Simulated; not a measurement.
# CSeO (built on the sites of a database entry of CSO): phonons and vibrational spectra, part 2 of 2

Aim: the vibrations of CSeO (built on the sites of a database entry of CSO), their spectra, and whether the structure is stable.

DFT PBEsol, scalar-relativistic, plane waves, norm-conserving pseudopotentials.

So far. Step 4 (Relaxing to small forces for the phonons): The largest force component left is 0.76 meV/Å and the pressure is -0.009 GPa, within the tolerances set. The cell now holds 25.79 Å³/atom. Step 5 (Modes at Γ): Before it was imposed, the acoustic sum rule was missed by 6.1e-4 eV/Å² and the charge sum rule by 6.1e-5 e. Small misses are needed for a sound result but don't prove that mesh and cutoff are converged. The relaxed cell has a = 6.670, c = 6.025 Å (conventional setting).

The structure was built from a prototype and need not be the compound's stable phase.

## (6) Phonons on a q mesh

Stability and thermal properties need the whole zone. Linear response on a 2×2×2 q mesh gives force constants as far as a supercell of that size would, and the tensors from the zone-centre run are typed in so that the long-range dipole term is interpolated apart.

Input file input.yaml:

```yaml
crystal:
  lattice:
    - [3.3348914292, 1.9254004644, 2.0083679804]
    - [-3.3348914292, 1.9254004644, 2.0083679804]
    - [0.0, -3.8508009288, 2.0083679804]
  atoms:
    - { symbol: C, position: [0.8068918496, 0.8068918496, 0.8068918496] }
    - { symbol: Se, position: [0.5231643836, 0.5231643836, 0.5231643836] }
    - { symbol: O, position: [1.0001437669, 1.0001437669, 1.0001437669] }
kpoints:
  mp_grid: { grid: [6, 6, 6] }
hamiltonian:
  xc: pbesol
  pseudopotentials: { kind: nc }
scf:
  occupations: { method: fixed }
output:
  eigenvalues: true
phonons:
  method: dfpt
  qmesh: [2, 2, 2]
  temperatures: { t_max: 1000, t_step: 50 }
  qpath:
    path:
      - [[0.0, 0.0, 0.0], [0.5, 0.0, 0.0], [0.5, -0.5, 0.5], [0.34800649, -0.65199351, 0.34800649]]
      - [[0.34800649, 0.34800649, 0.34800649], [0.0, 0.0, 0.0], [0.5, -0.5, 0.0]]
    npoints: 10
  non_analytic_term:
    high_frequency_dielectric_tensor: [[2.1551, 0.0, 0.0], [0.0, 2.1551, 0.0], [0.0, 0.0, 3.2914]]
    born_effective_charges:
      - { species: C, tensor: [[0.0201, 0.0, 0.0], [0.0, 0.0201, 0.0], [0.0, 0.0, 3.3917]] }
      - { species: Se, tensor: [[0.1134, 0.0, 0.0], [0.0, 0.1134, 0.0], [0.0, 0.0, -0.6709]] }
      - { species: O, tensor: [[-0.1335, 0.0, 0.0], [0.0, -0.1335, 0.0], [0.0, 0.0, -2.7209]] }
    source: "zone-centre run at this cell"
```

Started as:

```console
> dft run input.yaml --threads 4 --pin off --max-ram 7168MiB --backend cpu --events-out ev --progress --plain --runs-dir out
```

The job ended after 2.5 min (4 threads of Arm Neoverse V2, shared host; peak memory 1.6 GiB).

Numbers from this step:

```yaml
sum_rule_residual_before_enforcement: 7.99e-5 eV/Å²
lowest_frequency_on_the_path: -14.12 cm⁻¹
highest_frequency_on_the_path_or_at_a_solved_wavevector: 2055 cm⁻¹
lowest_mode_on_the_q_mesh_acoustic_modes_at_gamma_apart: 18.04 cm⁻¹
```

Frequencies (cm⁻¹) solved at each irreducible wavevector; negative means imaginary. Frequencies by wavevector, by row:

| q in reciprocal lattice units | star | mode 1 | mode 2 | mode 3 | mode 4 | mode 5 | mode 6 | mode 7 | mode 8 | mode 9 |
| --- | --- | --- | --- | --- | --- | --- | --- | --- | --- | --- |
| 0 0 0 | 1 | 0 | 0 | 0 | 61.6 | 61.6 | 449.4 | 449.4 | 656.7 | 1987 |
| 0 0 -0.5 | 3 | 23.6 | 27.3 | 36.8 | 50 | 51.6 | 445.9 | 454.9 | 660.3 | 2021 |
| 0 -0.5 -0.5 | 3 | 18 | 24.8 | 29.3 | 48.3 | 58.4 | 446.1 | 449.2 | 658.9 | 2010 |
| -0.5 -0.5 -0.5 | 1 | 23.6 | 23.6 | 37 | 37 | 55.1 | 453.1 | 453.1 | 660.1 | 1998 |

Interpolated from a 2×2×2 q mesh, rough between the solved points, with the LO-TO term (at Γ the limit along the path; where Γ stands inside the path, tables give the limit on arrival). The phonon branches at the labelled points (cm⁻¹):

| point | branch 1 | branch 2 | branch 3 | branch 4 | branch 5 | branch 6 | branch 7 | branch 8 | branch 9 |
| --- | --- | --- | --- | --- | --- | --- | --- | --- | --- |
| Γ | 0 | 0 | 0 | 62 | 62 | 449 | 449 | 657 | 2027 |
| halfway | 13 | 14 | 36 | 53 | 58 | 448 | 452 | 659 | 2024 |
| L | 24 | 27 | 37 | 50 | 52 | 446 | 455 | 660 | 2021 |
| halfway | 9 | 23 | 39 | 46 | 55 | 449 | 454 | 660 | 2008 |
| T | 24 | 24 | 37 | 37 | 55 | 453 | 453 | 660 | 1998 |
| halfway | 26 | 26 | 42 | 42 | 45 | 451 | 451 | 659 | 2002 |
| P0 | 27 | 28 | 28 | 51 | 51 | 448 | 448 | 659 | 2012 |
| jump to P2 | 27 | 28 | 28 | 51 | 51 | 448 | 448 | 659 | 2012 |
| halfway | 19 | 19 | 49 | 49 | 53 | 450 | 450 | 663 | 2032 |
| Γ | 0 | 0 | 0 | 62 | 62 | 449 | 449 | 657 | 2055 |
| halfway | -11 | 15 | 30 | 55 | 60 | 448 | 449 | 658 | 1998 |
| F | 18 | 25 | 29 | 48 | 58 | 446 | 449 | 659 | 2010 |

The phonon density of states has structure finer than the step of the table below, so its rows give means over 100 cm⁻¹, whole bins alone (the curve runs from -10 to 2050 cm⁻¹). Peaks (cm⁻¹: height): 50.0: 0.114, 450.0: 0.1, 650.0: 0.0358, 2010.0: 0.0385.

Tetrahedra on a 16×16×16 mesh, mean over bins of 20 cm-1. Interpolated from a 2×2×2 q mesh, rough between the solved points. The phonon density of states by wavenumber; means over each step:

wavenumber (cm⁻¹), phonon density of states (1/cm⁻¹/cell) and a bar:
```
      100      0.012 ##############################
      200      0.000 
      300      0.000 
      400      0.010 ########################
      500      0.010 ########################
      600      0.004 #########
      700      0.006 ################
      800      0.000 
      900      0.000 
     1000      0.000 
     1100      0.000 
     1200      0.000 
     1300      0.000 
     1400      0.000 
     1500      0.000 
     1600      0.000 
     1700      0.000 
     1800      0.000 
     1900      0.000 
     2000      0.010 ########################
```

The partial phonon density of states has structure finer than the step of the table below, so its rows give means over 50 cm⁻¹, whole bins alone (the curve runs from -24.1 to 2120 cm⁻¹). Peaks (cm⁻¹: height): C 43.3: 0.0101, 447.8: 0.0398, 663.5: 0.00602, 2011.8: 0.0148; O 43.3: 0.0350, 447.8: 0.0102, 663.5: 0.0127, 2011.8: 0.00792; Se 29.8: 0.0482, 663.5: 0.00637.

Phonopy on the run's constants, 13x13x13 mesh, Gaussian sigma 15.3 cm-1. Interpolated from a 2×2×2 q mesh, rough between the solved points. Table of partial phonon density of states by wavenumber; means over each step; values in 1/cm⁻¹/cell:

| wavenumber (cm⁻¹) | C | O | Se |
| --- | --- | --- | --- |
| 50 | 0.00743 | 0.0261 | 0.0288 |
| 100 | 5.6e-4 | 0.00250 | 0.00131 |
| 150 | 0 | 0 | 0 |
| 200 | 0 | 0 | 0 |
| 250 | 0 | 0 | 0 |
| 300 | 0 | 0 | 0 |
| 350 | 0 | 0 | 0 |
| 400 | 0.00258 | 6.6e-4 | 6.9e-5 |
| 450 | 0.0266 | 0.00685 | 7.1e-4 |
| 500 | 0.00195 | 5.0e-4 | 5.2e-5 |
| 550 | 3.7e-7 | 0 | 0 |
| 600 | 1.1e-4 | 2.2e-4 | 1.1e-4 |
| 650 | 0.00384 | 0.00808 | 0.00406 |
| 700 | 8.6e-4 | 0.00182 | 9.2e-4 |
| 750 | 0 | 5.9e-7 | 5.9e-7 |
| 800 | 0 | 0 | 0 |
| 850 | 0 | 0 | 0 |
| 900 | 0 | 0 | 0 |
| 950 | 0 | 0 | 0 |
| 1000 | 0 | 0 | 0 |
| 1050 | 0 | 0 | 0 |
| 1100 | 0 | 0 | 0 |
| 1150 | 0 | 0 | 0 |
| 1200 | 0 | 0 | 0 |
| 1250 | 0 | 0 | 0 |
| 1300 | 0 | 0 | 0 |
| 1350 | 0 | 0 | 0 |
| 1400 | 0 | 0 | 0 |
| 1450 | 0 | 0 | 0 |
| 1500 | 0 | 0 | 0 |
| 1550 | 0 | 0 | 0 |
| 1600 | 0 | 0 | 0 |
| 1650 | 0 | 0 | 0 |
| 1700 | 0 | 0 | 0 |
| 1750 | 0 | 0 | 0 |
| 1800 | 0 | 0 | 0 |
| 1850 | 0 | 0 | 0 |
| 1900 | 0 | 0 | 0 |
| 1950 | 3.5e-4 | 1.9e-4 | 7.4e-7 |
| 2000 | 0.00950 | 0.00508 | 3.4e-5 |
| 2050 | 0.00314 | 0.00168 | 1.1e-5 |

Symmetry leaves 4 wavevectors to solve. The lowest mode among them, the acoustic zeros apart, lies at q = (0, -0.5, -0.5) and is real, 18.0 cm⁻¹. Between them the interpolated path dips to 14i cm⁻¹.

## (7) What came out

```yaml
space_group_after_relaxation_within_0p01_a: R3m
volume_per_atom: 25.8 Å³
gap_on_the_k_mesh: 4.09 eV
highest_optical_mode_at_the_zone_centre_no_lo_to_term: 1987 cm⁻¹
top_of_the_zone_centre_spectrum_with_the_field: 2055 cm⁻¹
lowest_optical_zone_centre_mode: 61.6 cm⁻¹
mean_high_frequency_dielectric_constant: 2.53
mean_static_dielectric_constant: 2.72
largest_born_charge_third_of_the_trace: 1.14 e
lowest_mode_on_the_q_mesh_acoustic_modes_at_gamma_apart: 18.0 cm⁻¹
highest_frequency_on_the_path_or_at_a_solved_wavevector: 2055 cm⁻¹
imaginary_modes_on_the_2x2x2_q_mesh: none
```

No mode is imaginary at the 4 irreducible wavevectors solved, but between them the interpolated path dips to 14.1i cm⁻¹, so stability is not settled. Without the field, the optical modes at Γ span 62 to 1987 cm⁻¹. The highest mode in this list at Γ, 1986.7 cm⁻¹, has its largest share on C (65 % of the kinetic energy). With the macroscopic field of the longitudinal modes the top of the zone-centre spectrum lies at 2055 cm⁻¹, against 1987 cm⁻¹ without it. Lattice motion raises the mean dielectric constant from 2.534 to 2.722. The strongest infrared line is at 1987 cm⁻¹. Averaged over orientations, the strongest Raman line at 532 nm and 300 K is at 62 cm⁻¹, among the modes without the field; their longitudinal partners can be Raman active too. The interpolated path dips to 14i cm⁻¹ between the solved wavevectors, which may come from the interpolation; a denser q mesh would tell. The q mesh stands for a supercell only 8.7 Å across, so branches between the solved wavevectors are rough. The program warns that the interpolation holds no quadrupole term, so branches close to Γ can be off in this crystal. The starting cell was built on a prototype and not taken from a measurement, so the phase need not exist. These are harmonic frequencies at zero temperature: anharmonic shifts, linewidths and thermal expansion are left out.

[Logs are printed without paths, hosts, clocks, repeated set-up lines and the standing remarks that a program may print on its own settings, such as how far it seeks lower states.]

[Hosts, paths, dates, database ids (printed as entryN), source tags and the programs' standing remarks are cut or masked in the printed files.]
